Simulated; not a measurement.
**1T-HfSSe monolayer in a perpendicular field**

Aim: how the 1T-HfSSe monolayer screens a field along its normal, and what the field does to its bands. A positive field points along +c.

Calculated with an electronic-structure code; plane-wave DFT, PBE-D3(BJ), built-in PAW.

## 1. Set-up

The cell holds 3 atoms: 1 Se, 1 Hf and 1 S. Cell: a = 3.700 Å, b = 3.700 Å, c = 37.762 Å, α = 90.0°, β = 90.0°, γ = 120.0°. Vacuum lies along c.

## 2. Relaxing the slab

The starting cell is a guess, so the in-plane lattice and the atoms are relaxed first, with the slab cut off from its images along the normal.

Input file input.yaml:

```yaml
crystal:
  lattice:
    - [3.7, 0.0, 0.0]
    - [-1.85, 3.204293994, 0.0]
    - [0.0, 0.0, 37.7621215742]
  atoms:
    - { symbol: Se, position: [0.6666666667, 0.3333333333, 0.4554828829] }
    - { symbol: Hf, position: [0.0, 0.0, 0.5032135892] }
    - { symbol: S, position: [0.3333333333, 0.6666666667, 0.5445171171] }
  periodic: [true, true, false]
kpoints:
  mp_grid: { grid: [12, 12, 1] }
hamiltonian:
  xc: pbe
  dispersion: d3bj
scf:
  occupations: { method: fermi_dirac, width: 0.05 }
  convergence: { dr2_threshold: 1.0e-09 }
relax:
  f_tol: 0.004
  max_steps: 90
  cell: {}
output:
  write_potential: true
  write_density: true
  volumetric_format: npy
```

Launch:

```
$ dft run input.yaml --threads 2 --pin off --max-ram 3072MiB --backend cpu --events-out ev --progress --plain --runs-dir out
```

Numbers of over 12 decimals in the logs are rounded to 6 here.

Log:

```text
Warning: relax.cell: scf.convergence.dr2_threshold = 1e-9 eV is looser than the 1.68023650861e-10 eV advised for a relaxation that steers and ends on the stress (1e-10 eV for each atom of the cell: 3, times the square of relax.cell.stress_2d_tol = 0.05 N/m over 13.4 Å (the atoms' height at the walk's start and 5 Å past either face), 3.742e-2 GPa, over a crystal's default 0.05). What an SCF threshold leaves in a stress goes as its square root, and in the free energy as the threshold itself, and one threshold admits the most on a small cell: [figures from the program's tests cut] Set scf.convergence.dr2_threshold to 1.68023650861e-10 eV or tighter. [rest of the remark cut]
Engine: dft, x86_64-unknown-linux-gnu
Pseudopotentials: kind: paw
Pseudopotential: Se, paw, valence charge 16, recommended cutoff 420 eV (normal), Se.paw
Pseudopotential: Hf, paw, valence charge 26, recommended cutoff 420 eV (normal), Hf.paw
Pseudopotential: S, paw, valence charge 6, recommended cutoff 420 eV (normal), S.paw
Functional definition: PBE
  parameter kappa = 0.804
  parameter beta = 0.066725
  exchange = pbe_x(kappa = kappa, mu = beta*pi^2/3)
  correlation = pbe_c(beta = beta)
Crystal: 3 atoms, lattice volume = 447.703 Å³
Basis set: ecut = 420 eV, 8755 PW (Γ), exchange–correlation on 50×50×512 points (8 copies of the dense FFT grid, shifted against one another)
Bands: 29, of which v1, the nominal top of the filled ones, is band 24 counted from 1 (23 counted from 0)
Symmetry: 6 space group operations
Space group: P3m1 (ITA 156), of the structure as read, at distance tolerance 7.7e-5 Å
k-points: 19 of 144 (time reversal used)
Non-local potential: Se, projectors of the file, l = 0: 2, l = 1: 2, l = 2: 3, l = 3: 1
Non-local potential: Hf, projectors of the file, l = 0: 3, l = 1: 2, l = 2: 2, l = 3: 3
Non-local potential: S, projectors of the file, l = 0: 2, l = 1: 2, l = 2: 2
PAW form: soft (Blöchl's): semilocal exchange-correlation on the pseudo side does not see the compensation charge
PAW one-centre angular grid: Se, 590 points (default); XC on 64 Gauss nodes
PAW one-centre angular grid: Hf, 590 points (default); XC on 64 Gauss nodes
PAW one-centre angular grid: S, 110 points (default); XC on 64 Gauss nodes
Initial density: superposition of atomic densities (neutral atoms: chi_scale 0, normalization atom), corrected by the library's trained network
Initial wavefunctions: pseudopotential atomic-orbital guess
Functional: x = pbe(κ = 0.804, μ = 0.219515), c = pbe(β = 0.066725)
SCF iter   1: F=—  HF=-22097.272966 eV  |F-HF|=—  |Δ(HF+E_count)|=         —  Δρ=1.11e-3  dr2=6.32e-2  ethr=1.77e-3  ⟨swp⟩=12.5  Hψ=3364  notcnv=0
preconditioner: auto → Resta (q_TF=auto, 1.880 Å⁻¹)  ε∞=1.7  [insulator: Δε(μ)=0.401 eV  Ē_g=11.758 eV  σ=0.050 eV  W_gap=0.96  n_scr=22 (ndim 8)  ℏωp=9.6 eV  f_vac=0.815  D(μ)=0.03/eV (n_scr^D=0)  ε∞_Penn≈1.7  vacuum switching on, ρ_ref=1.0e-2 e/Å³]
SCF iter   2: F=—  HF=-22097.294989 eV  |F-HF|=—  |Δ(HF+E_count)|=   2.20e-2  Δρ=2.49e-3  dr2=3.14e-1  ethr=1.32e-4  ⟨swp⟩=4.6  Hψ=1365  notcnv=0  defer=3
preconditioner: auto → LDOS  [insulator: Δε(μ)=0.215 eV  Ē_g=11.761 eV  σ=0.050 eV  W_gap=0.77  n_scr=22 (ndim 8)  ℏωp=9.6 eV  f_vac=0.815  D(μ)=0.17/eV (n_scr^D=2)  ε∞_Penn≈1.7  β→1.0]
SCF iter   3: F=—  HF=-22097.266822 eV  |F-HF|=—  |Δ(HF+E_count)|=   2.82e-2  Δρ=3.67e-4  dr2=1.38e-3  ethr=1.32e-4  ⟨swp⟩=3.6  Hψ=896  notcnv=0  defer=3
SCF iter   4: F=—  HF=-22097.266422 eV  |F-HF|=—  |Δ(HF+E_count)|=   4.00e-4  Δρ=1.13e-4  dr2=1.34e-4  ethr=2.88e-6  ⟨swp⟩=3.3  Hψ=1196  notcnv=0  defer=3
SCF iter   5: F=—  HF=-22097.266449 eV  |F-HF|=—  |Δ(HF+E_count)|=   2.73e-5  Δρ=6.48e-5  dr2=7.42e-5  ethr=2.78e-7  ⟨swp⟩=3.3  Hψ=1072  notcnv=0  defer=3
SCF iter   6: F=—  HF=-22097.266423 eV  |F-HF|=—  |Δ(HF+E_count)|=   2.64e-5  Δρ=1.28e-5  dr2=8.96e-7  ethr=1.55e-7  ⟨swp⟩=2.5  Hψ=712  notcnv=0  defer=3
SCF iter   7: F=—  HF=-22097.266510 eV  |F-HF|=—  |Δ(HF+E_count)|=   8.73e-5  Δρ=3.98e-6  dr2=1.37e-7  ethr=1.87e-9  ⟨swp⟩=3.5  Hψ=1264  notcnv=0  defer=3
SCF iter   8: F=—  HF=-22097.266510 eV  |F-HF|=—  |Δ(HF+E_count)|=   8.32e-8  Δρ=1.56e-6  dr2=1.77e-8  ethr=2.85e-10  ⟨swp⟩=3.5  Hψ=1237  notcnv=0  defer=3
SCF iter   9: F=—  HF=-22097.266510 eV  |F-HF|=—  |Δ(HF+E_count)|=   8.06e-9  Δρ=5.92e-7  dr2=1.54e-9  ethr=3.69e-11  ⟨swp⟩=2.8  Hψ=1091  notcnv=0  defer=3
SCF iter  10: F=-22097.266510 eV  HF=-22097.266510 eV  |F-HF|=3.17e-9  |Δ(HF+E_count)|=   1.37e-8  Δρ=1.38e-7  dr2=6.61e-11  ethr=2.08e-12  ⟨swp⟩=11.4  Hψ=4113  notcnv=0
SCF 1 converged in 10 iterations: F = -22097.266510 eV  dr2 = 6.61e-11
  greatest PAW one-centre occupation: 1.000 electrons in one spin orbital (limit 2), on the Se atom at site 0 (counted from 0), in its partial waves of l = 2
relax step   1: F+E_penalty+E_count = -22097.26650991 eV  Δ(F+E_penalty+E_count) = +0.000e0 eV  max|allowed force component| = 1.798e0 eV/Å  Δτ_max = 0.0000 Å  P = -3.891 N/m  Ω = 447.703 Å³  fix = [c, alpha, beta]  reactions: c -0.000 N/m  (10 SCF iters, accepted)
Crystal: 3 atoms, lattice volume = 444.465 Å³
Basis set: ecut = 420 eV, 8707 PW (Γ), exchange–correlation on 50×50×512 points (8 copies of the dense FFT grid, shifted against one another)
Initial density: handed on by an earlier stage of this run
Initial wavefunctions: those handed on with the density
iter 1 solved again at ethr=5.55e-4 eV; its pass at ethr=3.10e-3 eV (dr2=2.66e-1 eV) is discarded
SCF iter   1: F=—  HF=-22097.639844 eV  |F-HF|=—  |Δ(HF+E_count)|=         —  Δρ=4.23e-3  dr2=2.85e-1  ethr=5.55e-4  ⟨swp⟩=2.0  Hψ=3880  notcnv=0
preconditioner: auto → Resta (q_TF=auto, 1.883 Å⁻¹)  ε∞=1.6  [insulator: Δε(μ)=0.714 eV  Ē_g=12.070 eV  σ=0.050 eV  W_gap=1.00  n_scr=22 (ndim 8)  ℏωp=9.6 eV  f_vac=0.825  D(μ)=0.00/eV (n_scr^D=0)  ε∞_Penn≈1.6  vacuum switching on, ρ_ref=1.1e-2 e/Å³]
SCF iter   2: F=—  HF=-22097.603054 eV  |F-HF|=—  |Δ(HF+E_count)|=   3.68e-2  Δρ=2.72e-3  dr2=1.03e-1  ethr=5.55e-4  ⟨swp⟩=4.3  Hψ=1036  notcnv=0
SCF iter   3: F=—  HF=-22097.580562 eV  |F-HF|=—  |Δ(HF+E_count)|=   2.25e-2  Δρ=1.02e-3  dr2=7.93e-3  ethr=2.15e-4  ⟨swp⟩=3.9  Hψ=1166  notcnv=0  defer=2
SCF iter   4: F=—  HF=-22097.581208 eV  |F-HF|=—  |Δ(HF+E_count)|=   6.47e-4  Δρ=7.11e-4  dr2=1.36e-2  ethr=1.65e-5  ⟨swp⟩=3.3  Hψ=1171  notcnv=0  defer=3
SCF iter   5: F=—  HF=-22097.579712 eV  |F-HF|=—  |Δ(HF+E_count)|=   1.50e-3  Δρ=2.07e-4  dr2=1.67e-4  ethr=1.65e-5  ⟨swp⟩=2.2  Hψ=768  notcnv=0  defer=6
SCF iter   6: F=—  HF=-22097.579788 eV  |F-HF|=—  |Δ(HF+E_count)|=   7.57e-5  Δρ=7.48e-5  dr2=2.28e-5  ethr=3.47e-7  ⟨swp⟩=3.2  Hψ=1232  notcnv=0  defer=6
[...]
iter 1 solved again at ethr=1.05e-5 eV; its pass at ethr=3.10e-3 eV (dr2=5.03e-3 eV) is discarded
SCF iter   1: F=—  HF=-22097.588075 eV  |F-HF|=—  |Δ(HF+E_count)|=         —  Δρ=5.93e-4  dr2=4.72e-3  ethr=1.05e-5  ⟨swp⟩=3.0  Hψ=3264  notcnv=0
preconditioner: auto → Resta (q_TF=auto, 1.884 Å⁻¹)  ε∞=1.6  [insulator: Δε(μ)=0.767 eV  Ē_g=12.018 eV  σ=0.050 eV  W_gap=1.00  n_scr=22 (ndim 8)  ℏωp=9.7 eV  f_vac=0.822  D(μ)=0.00/eV (n_scr^D=0)  ε∞_Penn≈1.6  vacuum switching on, ρ_ref=1.0e-2 e/Å³]
SCF iter   2: F=—  HF=-22097.587575 eV  |F-HF|=—  |Δ(HF+E_count)|=   5.00e-4  Δρ=3.99e-4  dr2=2.81e-3  ethr=9.83e-6  ⟨swp⟩=2.9  Hψ=892  notcnv=0
SCF iter   3: F=—  HF=-22097.587152 eV  |F-HF|=—  |Δ(HF+E_count)|=   4.23e-4  Δρ=1.85e-4  dr2=5.08e-4  ethr=5.85e-6  ⟨swp⟩=2.9  Hψ=1002  notcnv=0
SCF iter   4: F=—  HF=-22097.587110 eV  |F-HF|=—  |Δ(HF+E_count)|=   4.23e-5  Δρ=1.20e-4  dr2=1.54e-4  ethr=1.06e-6  ⟨swp⟩=2.8  Hψ=698  notcnv=0
SCF iter   5: F=—  HF=-22097.587097 eV  |F-HF|=—  |Δ(HF+E_count)|=   1.25e-5  Δρ=4.73e-5  dr2=1.48e-5  ethr=3.22e-7  ⟨swp⟩=2.8  Hψ=870  notcnv=0
SCF iter   6: F=—  HF=-22097.587099 eV  |F-HF|=—  |Δ(HF+E_count)|=   1.85e-6  Δρ=1.49e-5  dr2=8.78e-7  ethr=3.09e-8  ⟨swp⟩=2.7  Hψ=945  notcnv=0
SCF iter   7: F=—  HF=-22097.587184 eV  |F-HF|=—  |Δ(HF+E_count)|=   8.49e-5  Δρ=3.17e-6  dr2=2.82e-8  ethr=1.83e-9  ⟨swp⟩=3.1  Hψ=1097  notcnv=0
SCF iter   8: F=—  HF=-22097.587184 eV  |F-HF|=—  |Δ(HF+E_count)|=   3.17e-8  Δρ=1.75e-6  dr2=8.93e-9  ethr=5.87e-11  ⟨swp⟩=3.2  Hψ=1300  notcnv=0
SCF iter   9: F=—  HF=-22097.587184 eV  |F-HF|=—  |Δ(HF+E_count)|=   1.19e-8  Δρ=7.25e-7  dr2=1.74e-9  ethr=1.86e-11  ⟨swp⟩=2.7  Hψ=1067  notcnv=0
SCF iter  10: F=-22097.587184 eV  HF=-22097.587184 eV  |F-HF|=1.82e-10  |Δ(HF+E_count)|=   2.20e-9  Δρ=1.50e-7  dr2=9.86e-11  ethr=2.08e-12  ⟨swp⟩=11.6  Hψ=4381  notcnv=0
SCF 3 converged in 10 iterations: F = -22097.587184 eV  dr2 = 9.86e-11
relax step   3: F+E_penalty+E_count = -22097.58718417 eV  Δ(F+E_penalty+E_count) = -7.302e-3 eV  max|allowed force component| = 2.695e-2 eV/Å  Δτ_max = 0.0303 Å  P = -0.226 N/m  Ω = 443.196 Å³  energy of the carried Pulay correction = +8.764e-5 eV  fix = [c, alpha, beta]  reactions: c -0.000 N/m  (10 SCF iters, accepted)
[...]
relax step   4: F+E_penalty+E_count = -22097.58747572 eV  Δ(F+E_penalty+E_count) = -2.916e-4 eV  max|allowed force component| = 5.774e-3 eV/Å  Δτ_max = 0.0002 Å  P = -0.054 N/m  Ω = 442.030 Å³  energy of the carried Pulay correction = +1.104e-4 eV  fix = [c, alpha, beta]  reactions: c -0.000 N/m  (8 SCF iters, accepted)
[...]
relax step   5: F+E_penalty+E_count = -22097.58750593 eV  Δ(F+E_penalty+E_count) = -3.021e-5 eV  max|allowed force component| = 2.122e-3 eV/Å  Δτ_max = 0.0007 Å  P = -0.000 N/m  Ω = 441.561 Å³  energy of the carried Pulay correction = +1.196e-4 eV  fix = [c, alpha, beta]  reactions: c -0.000 N/m  (7 SCF iters, accepted)
Initial wavefunctions: pseudopotential atomic-orbital guess (no wavefunctions were taken with the density)
iter 1 solved again at ethr=4.10e-7 eV; its pass at ethr=3.10e-3 eV (dr2=1.97e-4 eV) is discarded
SCF iter   1: F=—  HF=-22097.587284 eV  |F-HF|=—  |Δ(HF+E_count)|=         —  Δρ=5.65e-6  dr2=3.88e-8  ethr=4.10e-7  ⟨swp⟩=5.7  Hψ=5827  notcnv=0
eigensolver tolerance schedule: the retry pair's looser diagonalisation over-reported the residual by 5064.01 of it (diagonalisation noise at 2.03 of the residual, at the tolerance the schedule requests for it); recorded, not acted on — ethr = c·dr2/N_el stays at c = 1.0e-1
preconditioner: auto → Resta (q_TF=auto, 1.885 Å⁻¹)  ε∞=1.6  [insulator: Δε(μ)=0.727 eV  Ē_g=12.028 eV  σ=0.050 eV  W_gap=1.00  n_scr=22 (ndim 8)  ℏωp=9.7 eV  f_vac=0.823  D(μ)=0.00/eV (n_scr^D=0)  ε∞_Penn≈1.6  vacuum switching on, ρ_ref=1.0e-2 e/Å³]
SCF iter   2: F=—  HF=-22097.587361 eV  |F-HF|=—  |Δ(HF+E_count)|=   7.72e-5  Δρ=3.06e-6  dr2=3.02e-8  ethr=8.09e-11  ⟨swp⟩=5.2  Hψ=2002  notcnv=0
SCF iter   3: F=—  HF=-22097.587361 eV  |F-HF|=—  |Δ(HF+E_count)|=  6.91e-10  Δρ=1.62e-6  dr2=5.32e-9  ethr=6.30e-11  ⟨swp⟩=2.8  Hψ=924  notcnv=0
SCF iter   4: F=—  HF=-22097.587361 eV  |F-HF|=—  |Δ(HF+E_count)|=   3.98e-9  Δρ=8.13e-7  dr2=1.06e-8  ethr=1.11e-11  ⟨swp⟩=3.1  Hψ=1017  notcnv=0
SCF iter   5: F=-22097.587361 eV  HF=-22097.587361 eV  |F-HF|=6.04e-10  |Δ(HF+E_count)|=  3.60e-10  Δρ=4.02e-7  dr2=4.19e-10  ethr=2.08e-12  ⟨swp⟩=14.1  Hψ=5049  notcnv=0
SCF 6 converged in 5 iterations: F = -22097.587361 eV  dr2 = 4.19e-10
relax step   6: F+E_penalty+E_count = -22097.58736146 eV  Δ(F+E_penalty+E_count) = +1.445e-4 eV  max|allowed force component| = 2.059e-3 eV/Å  Δτ_max = 0.0000 Å  P = +0.002 N/m  Ω = 441.561 Å³  fix = [c, alpha, beta]  reactions: c +0.000 N/m  stress off target by 1.96e-3 N/m on what of the cell is left free  SCF on the basis re-selected at this cell (its energy is not comparable with the rows above)  (5 SCF iters)
basis re-selected at this cell: Δ(F+E_penalty+E_count) = +1.445e-4 eV, ΔP = +0.002 N/m vs the last step (what re-selecting the basis moved, of the pressure what is left beyond the Pulay correction that the steps carried, after the strain that the cell walked since its last selection, with what the two solves' SCF thresholds leave and, on support functions, any second-order correction that the steps lacked; it is no m [...]
SCF converged after 5 iterations
Free energy (F): -22097.587361 eV
Harris-Foulkes:  -22097.587361 eV  (|F-HF|=6.04e-10)
Internal energy: -22097.587333 eV  (E = F + TS)
E sigma→0 (E₀):  -22097.587347 eV
Entropy (-TS):   -0.000028 eV (-0.009 meV/atom)
Fermi energy:    -5.376002 eV
--- Per-component energies (eV) ---
  E_band       = -1305.394212
  E_kinetic    = 646.138095
  E_local      = -153983.080832  (includes V_loc(G=0)·N_el)
  E_nonlocal   = -1811.727053
  E_hartree    = 76327.353029
  E_xc         = -501.177691
  E_vxc        = -451.485399  (∫ρ·V_xc dr)
  E_paw        = -9437.856495  (= ΣΔE_a)
  E_vpaw       = 1640.056653  (= ΣTr[D̂ρ^β])
  E_aug_tail   = -0.000582  (compensation charges beyond the density's cutoff)
  E_ewald      = 66663.488371
  E_disp       = -0.724175  (pairwise vdW)
  E_smearing   = -0.000028  (= −TS)
  E_closure    = -0.000000  (closes the sum)
  Σ components = -22097.587361   (vs F -22097.587361, Δ=0.00e0)
--- Forces (eV/Å), atoms counted from 1 ---
  atom   1  Se     0.00000000     0.00000000     0.00048562
  atom   2  Hf    -0.00000000    -0.00000000    -0.00205936
  atom   3  S     -0.00000000    -0.00000000     0.00157172
  max |Σ_I F_I| component: 2.03e-6 eV/Å
--- 2D stress c σ (N/m, compression-positive) ---
        0.001958       0.000000       0.000000
        0.000000       0.001958       0.000000
        0.000000       0.000000       0.000000
  P = ½ c Tr σ = 0.0020 N/m
--- Band table (eV; the first three rows and the last of 19) ---
  k-point 0: bands = [... 20 lower, -8.5847, -7.0064, -5.7141, -5.7141, -4.1150, -4.1150, -3.5400, -1.1754, ... 1 higher]
  k-point 1: bands = [... 20 lower, -8.5513, -6.8487, -6.2905, -5.9438, -4.0907, -3.8425, -3.3430, -1.0761, ... 1 higher]
  k-point 2: bands = [... 20 lower, -8.4738, -7.4073, -6.5816, -6.3454, -4.2780, -3.3304, -2.9788, -1.4329, ... 1 higher]
  k-point 18: bands = [... 20 lower, -9.3037, -8.0407, -7.9247, -7.8324, -3.3596, -2.8134, -2.5628, -0.4969, ... 1 higher]
  the weakly bound empty levels are not read free of the cell's end (no_gap_told)
--- Relaxed structure (5 steps of the walk, 5 accepted, 1 SCFs on fresh bases) ---
  F+E_penalty+E_count = -22097.58736146 eV   max|allowed force component| = 2.059e-3 eV/Å   (the final SCF, on the basis selected at the relaxed cell)
  cell:  # Å, volume = 441.5614 Å³
    - [3.674532, 0.0, 0]
    - [-1.837266, 3.182238, 0]
    - [0, 0, 37.7621215742]
  atoms:
    - { symbol: Se, position: [0.666667, 0.333333, 0.459827] }
    - { symbol: Hf, position: [0, 0, 0.503139] }
    - { symbol: S, position: [0.333333, 0.666667, 0.540248] }
```

It took 62 s on 2 threads of Intel Xeon Platinum 8375C at 2.90GHz (Ice Lake), shared host; peak memory 0.78 GiB.

Relaxation path:

```csv
step,energy less that of the first step (eV),largest force component (eV/Å),volume (Å³)
1,0.0000,1.7984,447.70
2,-0.3134,0.3290,444.47
3,-0.3207,0.0269,443.20
4,-0.3210,0.0058,442.03
5,-0.3210,0.0021,441.56
6*,-0.3209,0.0021,441.56
```

Relaxation steps marked * repeat the geometry before them on a plane-wave basis chosen anew for their cell, so energy and pressure can jump there.

Forces are held to the 6 operations that the run works with; a distortion that breaks them can't arise in this run.

```csv
cell as run,before,after,change
a (Å),3.700,3.675,-0.7 %
b (Å),3.700,3.675,-0.7 %
```

The atoms that moved most (Å, along periodic axes as changes of fractional coordinates times the final cell, across vacuum about the mean position):

```csv
atom,dx,dy,dz,length
Se1,0.000,0.000,0.164,0.164
S3,0.000,0.000,-0.161,0.161
```

Final coordinates:

```xyz
3
Lattice="3.6745 0.0000 0.0000 -1.8373 3.1822 0.0000 0.0000 0.0000 37.7621" Properties=species:S:1:pos:R:3
Se    1.8373    1.0607   17.3640
Hf    0.0000    0.0000   18.9996
S     0.0000    2.1215   20.4009
```

The lattice constant a goes from 3.700 to 3.675 Å.

(Part 1 of 2 ends here.)

[Logs are printed without paths, hosts, clocks, repeated set-up lines and the standing remarks that a program may print on its own settings, such as how far it seeks lower states.]

[Hosts, paths, dates, database ids (printed as entryN), source tags and the programs' standing remarks are cut or masked in the printed files.]

[Maps of the electrostatic potential energy from the program leave out the sawtooth potential of an applied field or a dipole correction, so their vacuum need not be flat; planar profiles and work functions include it.]
